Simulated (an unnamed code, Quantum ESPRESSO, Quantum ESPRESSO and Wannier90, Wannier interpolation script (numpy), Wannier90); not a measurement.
## Berry curvature and Hall response of 2H MoCl2 monolayer

How large a transverse current does the Berry curvature of 2H MoCl2 monolayer drive, and how does it follow the filling?

Method: PBE, plane waves, spinors with spin–orbit coupling; Wannier interpolation, in Quantum ESPRESSO and Wannier90.

**1. The structure**

The cell holds 3 atoms: 1 Mo and 2 Cl. Its edges and angles: a = 3.261 Å, b = 3.261 Å, c = 16.320 Å, α = 90.0°, β = 90.0°, γ = 120.0°. own sheet built from covalent radii, 13 A of vacuum; start for a relaxation. Vacuum lies along c.

Coordinates:

```cif
data_structure
_symmetry_space_group_name_H-M 'P 1'
_symmetry_Int_Tables_number 1
_cell_length_a 3.2614
_cell_length_b 3.2614
_cell_length_c 16.3200
_cell_angle_alpha 90.000
_cell_angle_beta 90.000
_cell_angle_gamma 120.000
_cell_volume 150.34
loop_
_atom_site_label
_atom_site_type_symbol
_atom_site_fract_x
_atom_site_fract_y
_atom_site_fract_z
_atom_site_occupancy
Mo1 Mo 0.00000 0.00000 0.50000 1
Cl2 Cl 0.33333 0.66667 0.60158 1
Cl3 Cl 0.33333 0.66667 0.39842 1
```

 

**2. Coarse relaxation**

The built sheet is only a guess, so atoms and in-plane cell are relaxed first, cheaply: no spin–orbit coupling and a coarse mesh. The height of the cell is held.

Input file input.yaml:

```yaml
crystal:
  lattice:
    - [3.26144, 0.0, 0.0]
    - [-1.63072, 2.82449, 0.0]
    - [0.0, 0.0, 16.32]
  atoms:
    - { symbol: Mo, position: [0.0, 0.0, 0.5], spin: 2.0 }
    - { symbol: Cl, position: [0.33333333, 0.66666667, 0.60158297] }
    - { symbol: Cl, position: [0.33333333, 0.66666667, 0.39841703] }
magnetization:
  spin_polarized: true
kpoints:
  mp_grid: { grid: [6, 6, 1] }
scf:
  occupations: { method: fermi_dirac, width: 0.05 }
  max_iter: 100
hamiltonian:
  xc: pbe
relax:
  adjacent_minimum: "off"
  f_tol: 0.05
  max_steps: 40
  cell: { fix: [c, alpha, beta] }
```

Launch:

```console
> dft run input.yaml --threads 4 --pin off --max-ram 10240MiB --backend cpu --events-out ev --progress --plain --runs-dir out
```

Numbers of over 12 decimals in the logs are rounded to 6 here.

Log:

```text
Engine: dft, aarch64-unknown-linux-gnu
Pseudopotentials: kind: paw
Pseudopotential: Mo, paw, valence charge 14, recommended cutoff 420 eV (normal), Mo.paw
Pseudopotential: Cl, paw, valence charge 7, recommended cutoff 420 eV (normal), Cl.paw
Functional definition: PBE
  parameter kappa = 0.804
  parameter beta = 0.066725
[...]
cell:  # Å, volume = 140.6519 Å³
    - [3.154623, 0, 0]
    - [-1.577311, 2.731983, 0]
    - [0, 0, 16.32]
  atoms:
    - { symbol: Mo, position: [3.700743442989876e-17, 3.2895496857430816e-17, 0.5] }
    - { symbol: Cl, position: [0.333333, 0.666667, 0.608242] }
    - { symbol: Cl, position: [0.333333, 0.666667, 0.391758] }
[key lines of the parts left out:]
SCF converged after 7 iterations
Magnetization: 0.7938 μB (14.3969 up, 13.6031 down)
Free energy (F): -7115.693077 eV
Fermi energy:    2.132048 eV
P = ⅓ Tr σ = 0.0188 GPa (0.188 kbar)
```

Wall time 8.3 s (4 threads of Arm Neoverse V1, shared host); peak memory 0.42 GiB.

Step by step:

| step | energy less that of the first step (eV) | largest force component (eV/Å) | pressure (GPa) | volume (Å³) |
| --- | --- | --- | --- | --- |
| 1 | 0.0000 | 0.6058 | 0.24 | 150.34 |
| 2 | -0.0829 | 0.1436 | -0.27 | 138.87 |
| 3 | -0.0864 | 0.0354 | 0.03 | 139.70 |
| 4 | -0.0860 | 0.0744 | 0.06 | 141.74 |
| 5 | -0.0872 | 0.0000 | 0.02 | 140.65 |
| 6* | -0.0869 | 0.0001 | 0.02 | 140.65 |

Relaxation steps marked * repeat the geometry before them on a plane-wave basis chosen anew for their cell, so energy and pressure can jump there. Relaxation step 4 was tried and not accepted.

Forces are held to the 12 operations that the run works with; a distortion that breaks them can't arise in this run.

| cell as run | before | after | change |
| --- | --- | --- | --- |
| a (Å) | 3.261 | 3.155 | -3.3 % |
| b (Å) | 3.261 | 3.155 | -3.3 % |

The atoms that moved most (Å, along periodic axes as changes of fractional coordinates times the final cell, across vacuum about the mean position):

```
atom     dx     dy      dz  length
 Cl2  0.000  0.000   0.109   0.109
 Cl3  0.000  0.000  -0.109   0.109
```

The relaxed structure:

```cif
data_structure
_symmetry_space_group_name_H-M 'P 1'
_symmetry_Int_Tables_number 1
_cell_length_a 3.1546
_cell_length_b 3.1546
_cell_length_c 16.3200
_cell_angle_alpha 90.000
_cell_angle_beta 90.000
_cell_angle_gamma 120.000
_cell_volume 140.65
loop_
_atom_site_label
_atom_site_type_symbol
_atom_site_fract_x
_atom_site_fract_y
_atom_site_fract_z
_atom_site_occupancy
Mo1 Mo 0.00000 0.00000 0.50000 1
Cl2 Cl 0.33333 0.66667 0.60824 1
Cl3 Cl 0.33333 0.66667 0.39176 1
```

**3. Relaxation**

A finer mesh and a tighter force limit finish the relaxation; a new start also renews the basis for the changed cell.

input.yaml, the sections that differ from step 2:

```yaml
crystal:
  lattice:
    - [3.1546225185, 0.0, 0.0]
    - [-1.5773112592, 2.7319832404, 0.0]
    - [0.0, 0.0, 16.32]
  atoms:
    - { symbol: Mo, position: [0.0, 0.0, 0.5], spin: 2.0 }
    - { symbol: Cl, position: [0.3333333333, 0.6666666667, 0.6082419253] }
    - { symbol: Cl, position: [0.3333333333, 0.6666666667, 0.3917580747] }
kpoints:
  mp_grid: { grid: [9, 9, 1] }
relax:
  adjacent_minimum: "off"
  f_tol: 0.01
  max_steps: 60
  cell: { fix: [c, alpha, beta] }
# magnetization, scf, hamiltonian: as in step 2
```

Log:

```text
[...]
Crystal: 3 atoms, lattice volume = 140.652 Å³
Basis set: ecut = 420 eV, 2731 PW (Γ), exchange–correlation on 48×48×240 points (8 copies of the dense FFT grid, shifted against one another)
Bands: 19, of which v1, the nominal top of the filled ones, is band 14 counted from 1 (13 counted from 0)
Symmetry: 12 space group operations
[...]
--- Relaxed structure (2 steps of the walk, 2 accepted, 1 SCFs on fresh bases) ---
[...]
cell:  # Å, volume = 139.1458 Å³
    - [3.137687, -2.8712625000431278e-11, 0.0]
    - [-1.568843, 2.717317, 0.0]
    - [0.0, 0.0, 16.32]
  atoms:
    - { symbol: Mo, position: [0.0, -2.8783559898885975e-17, 0.5] }
    - { symbol: Cl, position: [0.333333, 0.666667, 0.608893] }
    - { symbol: Cl, position: [0.333333, 0.666667, 0.391107] }
[key lines of the parts left out:]
SCF converged after 5 iterations
Magnetization: 0.5437 μB (14.2719 up, 13.7281 down)
Free energy (F): -7115.716568 eV
Fermi energy:    2.187125 eV
P = ⅓ Tr σ = 0.0070 GPa (0.070 kbar)
```

Elapsed: 6.4 s, on 4 threads; peak memory 0.44 GiB.

Relaxation path:

```csv
step,energy less that of the first step (eV),largest force component (eV/Å),pressure (GPa),volume (Å³)
1,0.0000,0.0200,-0.12,140.65
2,-0.0013,0.0018,0.01,139.15
3*,-0.0013,0.0018,0.01,139.15
```

Relaxation steps marked * repeat the geometry before them on a plane-wave basis chosen anew for their cell, so energy and pressure can jump there.

The run keeps the 12 symmetry operations that it works with, so distortions that break them were not tested.

```csv
cell as run,before,after,change
a (Å),3.155,3.138,-0.5 %
b (Å),3.155,3.138,-0.5 %
```

The atoms that moved most (Å, along periodic axes as changes of fractional coordinates times the final cell, across vacuum about the mean position):

| atom | dx | dy | dz | length |
| --- | --- | --- | --- | --- |
| Cl3 | 0.000 | 0.000 | -0.011 | 0.011 |
| Cl2 | 0.000 | 0.000 | 0.011 | 0.011 |

Final coordinates:

```cif
data_structure
_symmetry_space_group_name_H-M 'P 1'
_symmetry_Int_Tables_number 1
_cell_length_a 3.1377
_cell_length_b 3.1377
_cell_length_c 16.3200
_cell_angle_alpha 90.000
_cell_angle_beta 90.000
_cell_angle_gamma 120.000
_cell_volume 139.15
loop_
_atom_site_label
_atom_site_type_symbol
_atom_site_fract_x
_atom_site_fract_y
_atom_site_fract_z
_atom_site_occupancy
Mo1 Mo 0.00000 0.00000 0.50000 1
Cl2 Cl 0.33333 0.66667 0.60889 1
Cl3 Cl 0.33333 0.66667 0.39111 1
```

The net moment goes from 0.79 to 0.54 μB between the two meshes, so the state isn't converged in the mesh.

The relaxations use PAW potentials, the runs below norm-conserving ones.

**4. Self-consistent run**

Anomalous and spin Hall currents need spin–orbit coupling here, so the states are spinors from the start. The run fixes the density and the energy scale for the windows of the Wannier step. With the coupling on, the direction of the moments lowers the symmetry and decides which components may be finite.

Starting order: parallel moments, majority spin along (0.00, 0.00, 1.00).

Input file scf.in:

```
&control
  calculation = 'scf', prefix = 'w', outdir = './tmp', pseudo_dir = './pseudo'
/
&system
  ibrav = 0, nat = 3, ntyp = 2
  ecutwfc = 54
  occupations = 'smearing', smearing = 'fd', degauss = 0.003675
  nbnd = 39
  noncolin = .true., lspinorb = .true.
  starting_magnetization(1) = 0.214, angle1(1) = 0.0000, angle2(1) = 0.0000
/
&electrons
  conv_thr = 1e-09, mixing_beta = 0.4, mixing_mode = 'plain', electron_maxstep = 100
/
CELL_PARAMETERS angstrom
 3.13768694 -0.00000000 0.00000000
 -1.56884347 2.71731660 0.00000000
 0.00000000 0.00000000 16.32000000
ATOMIC_SPECIES
 Mo 1.0 Mo.upf
 Cl 1.0 Cl.upf
ATOMIC_POSITIONS crystal
 Mo 0.00000000 -0.00000000 0.50000000
 Cl 0.33333333 0.66666667 0.60889304
 Cl 0.33333333 0.66666667 0.39110696
K_POINTS automatic
 6 6 1 0 0 0
```

Launch:

```console
> OMP_NUM_THREADS=1 mpirun -n 4 pw.x -nk 4 -in scf.in > scf.out
```

Log:

```text
[excerpt: banner, timings and solver notes left out]
Program PWSCF v.7.5 starts
     bravais-lattice index     =            0
     lattice parameter (alat)  =       5.9294  a.u.
     unit-cell volume          =     939.0022 (a.u.)^3
     number of atoms/cell      =            3
     number of atomic types    =            2
     number of electrons       =        28.00
     number of Kohn-Sham states=           39
     kinetic-energy cutoff     =      54.0000  Ry
     charge density cutoff     =     216.0000  Ry
     scf convergence threshold =      1.0E-09
     mixing beta               =       0.4000
     number of iterations used =            8  plain     mixing
     Exchange-correlation= PBE
                           (   1   4   3   4   0   0   0)
     Noncollinear calculation with spin-orbit
     celldm(1)=   5.929369  celldm(2)=   0.000000  celldm(3)=   0.000000
     celldm(4)=   0.000000  celldm(5)=   0.000000  celldm(6)=   0.000000
     crystal axes: (cart. coord. in units of alat)
               a(1) = (   1.000000  -0.000000   0.000000 )
               a(2) = (  -0.500000   0.866025   0.000000 )
               a(3) = (   0.000000   0.000000   5.201284 )
     reciprocal axes: (cart. coord. in units 2 pi/alat)
               b(1) = (  1.000000  0.577350 -0.000000 )
               b(2) = (  0.000000  1.154701 -0.000000 )
               b(3) = ( -0.000000 -0.000000  0.192260 )
     PseudoPot. # 1 for Mo read from file:
     ./pseudo/Mo.upf
     Pseudo is Norm-conserving + core correction, Zval = 14.0
     Generated using ONCVPSP code by D. R. Hamann
     PseudoPot. # 2 for Cl read from file:
     ./pseudo/Cl.upf
     Pseudo is Norm-conserving + core correction, Zval =  7.0
     Generated using ONCVPSP code by D. R. Hamann
     atomic species   valence    mass     pseudopotential
     Mo               14.00     1.00000     Mo( 1.00)
     Cl                7.00     1.00000     Cl( 1.00)
     12 Sym. Ops. (no inversion) found
   Cartesian axes
     site n.     atom                  positions (alat units)
         1        Mo     tau(   1) = (   0.0000000   0.0000000   2.6006419  )
         2        Cl     tau(   2) = (  -0.0000000   0.5773503   3.1670255  )
         3        Cl     tau(   3) = (  -0.0000000   0.5773503   2.0342583  )
     number of k points=    10  Fermi-Dirac smearing, width (Ry)=  0.0037
                       cart. coord. in units 2pi/alat
        k(    1) = (   0.0000000   0.0000000   0.0000000), wk =   0.0277778
[... cut ...]
     0.5238   0.6774   2.0573   2.2189   2.4067   2.6630   2.7512   3.0914
     3.6866   3.9450   7.5465   7.6999   7.8908   8.1321   9.8723
          k =-0.1667 0.2887 0.0000 (  6291 PWs)   bands (ev):
   -60.1004 -59.7186 -35.7218 -35.7201 -33.3721 -33.2791 -33.1824 -32.8803
   -15.4892 -15.4421 -15.2953 -15.2554  -4.8259  -4.7179  -4.4772  -4.4028
    -4.2215  -4.1373  -3.7862  -3.6667  -2.6416  -2.6129  -2.4513  -2.3993
    -0.5276  -0.1422   1.1306   1.3842   2.3117   2.5359   2.7170   2.7980
     2.9339   3.1260   6.4395   6.6211   7.2775   7.3439   7.3517
          k =-0.1667 0.4811 0.0000 (  6317 PWs)   bands (ev):
   -60.0849 -59.7029 -35.7701 -35.7482 -33.4053 -33.3590 -33.2049 -32.9779
   -14.9747 -14.9632 -14.9332 -14.9083  -5.5295  -5.4594  -5.2395  -5.1374
    -4.3251  -4.2106  -3.9110  -3.8126  -3.3127  -3.2716  -3.1309  -3.0839
    -0.2538   0.0783   1.9966   2.3197   2.4644   2.7103   3.1560   3.2661
     3.5687   3.6105   6.8014   6.9755   8.2835   8.3976   8.8599
          k =-0.3333 0.5774 0.0000 (  6261 PWs)   bands (ev):
   -60.0786 -59.6966 -35.7845 -35.7530 -33.3978 -33.3593 -33.2361 -33.0294
   -14.8556 -14.8156 -14.7793 -14.7181  -5.3659  -5.2191  -5.0280  -4.9851
    -4.4967  -4.4300  -4.1573  -4.0571  -4.0322  -4.0303  -3.7351  -3.6229
     0.4139   0.7814   2.1133   2.1797   2.4285   2.7165   2.8076   2.9397
     3.6050   4.0314   7.5526   7.6944   7.9896   8.0394   9.8820
     the Fermi energy is     2.2156 ev
!    total energy              =    -206.17130385 Ry
     estimated scf accuracy    <          1.4E-10 Ry
     smearing contrib. (-TS)   =      -0.00187259 Ry
     internal energy E=F+TS    =    -206.16943126 Ry
     The total energy is F=E-TS. E is the sum of the following terms:
     one-electron contribution =    -883.45634198 Ry
     hartree contribution      =     444.56325556 Ry
     xc contribution           =     -38.55349688 Ry
     ewald contribution        =     271.27715205 Ry
     total magnetization       =    -0.00    -0.00     0.65 Bohr mag/cell
     absolute magnetization    =     0.66 Bohr mag/cell
     convergence has been achieved in  16 iterations
     XML data file, charge density, pseudopotentials, collected wavefunctions
     Called by init_run:
     Called by electrons:
     Called by c_bands:
     Called by *egterg:
     Called by h_psi:
     General routines
     Parallel routines
=------------------------------------------------------------------------------=
   JOB DONE.
=------------------------------------------------------------------------------=
=------------------------------------------------------------------------------=
   JOB DONE.
=------------------------------------------------------------------------------=
```

Numbers from this step:

```yaml
fermi_energy: 2.216 eV
magnetization: 0, 0, 0.65 μB
absolute_magnetization: 0.66 μB
```

Spin moment in the sphere by atom:

| atom | x (μB) | y (μB) | z (μB) | size |
| --- | --- | --- | --- | --- |
| Mo1 | 0.000 | 0.000 | 0.459 | 0.459 |
| Cl2 | 0.000 | 0.000 | 0.027 | 0.027 |
| Cl3 | 0.000 | 0.000 | 0.027 | 0.027 |

The largest moment ends at 0.46 μB, far under the largest typed one.

**5. States along a path**

A path that lies mostly off the mesh serves as the test of the interpolation.

Input file bands.in:

```
&control
  calculation = 'bands', prefix = 'w', outdir = './tmp', pseudo_dir = './pseudo', verbosity = 'low'
/
&system
  ibrav = 0, nat = 3, ntyp = 2
  ecutwfc = 54
  occupations = 'smearing', smearing = 'fd', degauss = 0.003675
  nbnd = 39
  noncolin = .true., lspinorb = .true.
  starting_magnetization(1) = 0.214, angle1(1) = 0.0000, angle2(1) = 0.0000
/
&electrons
  conv_thr = 1e-09, mixing_beta = 0.4, mixing_mode = 'plain', electron_maxstep = 100, diago_full_acc = .true.
/
CELL_PARAMETERS angstrom
 3.13768694 -0.00000000 0.00000000
 -1.56884347 2.71731660 0.00000000
 0.00000000 0.00000000 16.32000000
ATOMIC_SPECIES
 Mo 1.0 Mo.upf
 Cl 1.0 Cl.upf
ATOMIC_POSITIONS crystal
 Mo 0.00000000 -0.00000000 0.50000000
 Cl 0.33333333 0.66666667 0.60889304
 Cl 0.33333333 0.66666667 0.39110696
K_POINTS crystal_b
4
 0.00000000 0.00000000 0.00000000 10
 0.50000000 0.00000000 0.00000000 10
 0.33333333 0.33333333 0.00000000 10
 0.00000000 0.00000000 0.00000000 10
```

Launch:

```console
> OMP_NUM_THREADS=1 mpirun -n 4 pw.x -nk 4 -in bands.in > bands.out
```

Log:

```text
[excerpt: banner, timings and solver notes left out]
[banner, memory and clock lines left out]
     bravais-lattice index     =            0
     lattice parameter (alat)  =       5.9294  a.u.
     unit-cell volume          =     939.0022 (a.u.)^3
     number of atoms/cell      =            3
     number of atomic types    =            2
     number of electrons       =        28.00
     number of Kohn-Sham states=           39
     kinetic-energy cutoff     =      54.0000  Ry
     charge density cutoff     =     216.0000  Ry
     Exchange-correlation= PBE
[...]
2.4451   2.5860   4.8261   4.9776   5.8466   5.8829   5.9400
          k = 0.0000 0.0000 0.0000 (  6211 PWs)   bands (ev):
   -60.1258 -59.7442 -35.6810 -35.6420 -33.3101 -33.1998 -33.0767 -32.7128
   -16.2334 -16.1914 -15.7478 -15.7083  -5.7713  -5.6762  -3.6329  -3.5936
    -2.1333  -2.1119  -2.0201  -1.9908  -1.8128  -1.7159  -1.7143  -1.6164
    -0.7876  -0.4111   1.4824   1.5715   1.7188   1.8229   2.1012   2.2161
     2.4470   2.5540   4.6775   4.8309   5.7715   5.8074   5.8506
     XML data file, pseudopotentials, collected wavefunctions
```

**6. Non-self-consistent run**

This interface needs every point of a uniform mesh, without symmetry, and many empty states for the outer window.

Input file nscf.in:

```
&control
  calculation = 'nscf', prefix = 'w', outdir = './tmp', pseudo_dir = './pseudo', verbosity = 'low'
/
&system
  ibrav = 0, nat = 3, ntyp = 2
  ecutwfc = 54
  occupations = 'smearing', smearing = 'fd', degauss = 0.003675
  nbnd = 102
  noncolin = .true., lspinorb = .true.
  starting_magnetization(1) = 0.214, angle1(1) = 0.0000, angle2(1) = 0.0000
  nosym = .true., noinv = .true.
/
&electrons
  conv_thr = 1e-09, mixing_beta = 0.4, mixing_mode = 'plain', electron_maxstep = 100, diago_full_acc = .true.
/
CELL_PARAMETERS angstrom
 3.13768694 -0.00000000 0.00000000
 -1.56884347 2.71731660 0.00000000
 0.00000000 0.00000000 16.32000000
ATOMIC_SPECIES
 Mo 1.0 Mo.upf
 Cl 1.0 Cl.upf
ATOMIC_POSITIONS crystal
 Mo 0.00000000 -0.00000000 0.50000000
 Cl 0.33333333 0.66666667 0.60889304
 Cl 0.33333333 0.66666667 0.39110696
K_POINTS crystal
25
 0.0000000000 0.0000000000 0.0000000000 0.04000000
 0.0000000000 0.2000000000 0.0000000000 0.04000000
 0.0000000000 0.4000000000 0.0000000000 0.04000000
 ... (the rest of the uniform mesh)
```

Launch:

```console
> OMP_NUM_THREADS=1 mpirun -n 4 pw.x -nk 4 -in nscf.in > nscf.out
```

Log:

```text
[excerpt: banner, timings and solver notes left out]
[banner, memory and clock lines left out]
     bravais-lattice index     =            0
     lattice parameter (alat)  =       5.9294  a.u.
     unit-cell volume          =     939.0022 (a.u.)^3
     number of atoms/cell      =            3
     number of atomic types    =            2
     number of electrons       =        28.00
     number of Kohn-Sham states=          102
     kinetic-energy cutoff     =      54.0000  Ry
     charge density cutoff     =     216.0000  Ry
[...]
15.5438  15.5808  16.3211  16.3488  16.6712  16.7127  16.7809  16.8063
    17.1081  17.1485  17.8330  17.8464  18.0734  18.1164  18.3764  18.4017
    19.1603  19.2473  19.7756  19.8129  19.8640  19.9953  20.0579  20.0837
    20.3512  20.3993  21.3808  21.4750  21.6984  21.7811  22.6562  22.7219
    22.7467  22.8176  23.6832  23.7374  23.8844  23.9731
     the Fermi energy is     2.2528 ev
     (compare with:     2.2156 eV, computed in scf)
     XML data file, pseudopotentials, collected wavefunctions
```

**7. Overlaps, projections and spin matrices**

Overlaps between neighbouring points give spreads and the position operator; the spin matrices serve the spin current.

Input file pw2wan.in:

```
&inputpp
  outdir = './tmp', prefix = 'w', seedname = 'w'
  write_mmn = .true., write_amn = .true., write_spn = .true., spn_formatted = .true.
/
```

Launch:

```console
> OMP_NUM_THREADS=1 mpirun -n 4 pw2wannier90.x -in pw2wan.in > pw2wannier90.out
```

Log:

```text
[excerpt: banner, timings and solver notes left out]
[banner, memory and clock lines left out]
     Reading nscf_save data
     ./tmp/w.save/
     IMPORTANT: XC functional enforced from input :
     Exchange-correlation= PBE
                           (   1   4   3   4   0   0   0)
     Any further DFT definition will be discarded
     Please, verify this is what you really want
     Reading collected, re-writing distributed wavefunctions
      Spin CASE ( non-collinear )
  Wannier mode is: standalone
  -----------------
  *** Reading nnkp
  -----------------
[...]
0.000000    0.000000    2.600642  2  1  1    1.000000
[... cut ...]
  *** Compute  A projections
  Number of local k points =       25
  AMN calculated
  ---------------
  *** Compute  M
  ---------------
  Number of local k points =       25
  MMN calculated
  ------------------
  *** Compute  Spin
  ------------------
  Number of local k points =       25
  SPIN calculated
  *** Orbital terms are not computed
  *** SHC terms are not computed
  ----------------
  *** Write bands
  ----------------
  *** Plot info is not printed
  *** Parity info is not printed
  ------------
  *** Stop pp
  ------------
     Internal routines:
     Internal routines:
```

Hardware: 4 MPI ranks.

(Part 1 of 4 ends here.)

[Logs and program files are shortened in this print: banners, set-up blocks, solver, clock and traceback lines can be left out without a mark of their own.]

[Logs are printed without paths, hosts, clocks, repeated set-up lines and the standing remarks that a program may print on its own settings, such as how far it seeks lower states.]

[Hosts, paths, dates, database ids (printed as entryN), source tags and the programs' standing remarks are cut or masked in the printed files.]

[Where a cell is said to come from a database of computed structures, the database is the Materials Project.]

[Lattice constants of own cells that a recipe calls measured were typed without a cited source.]
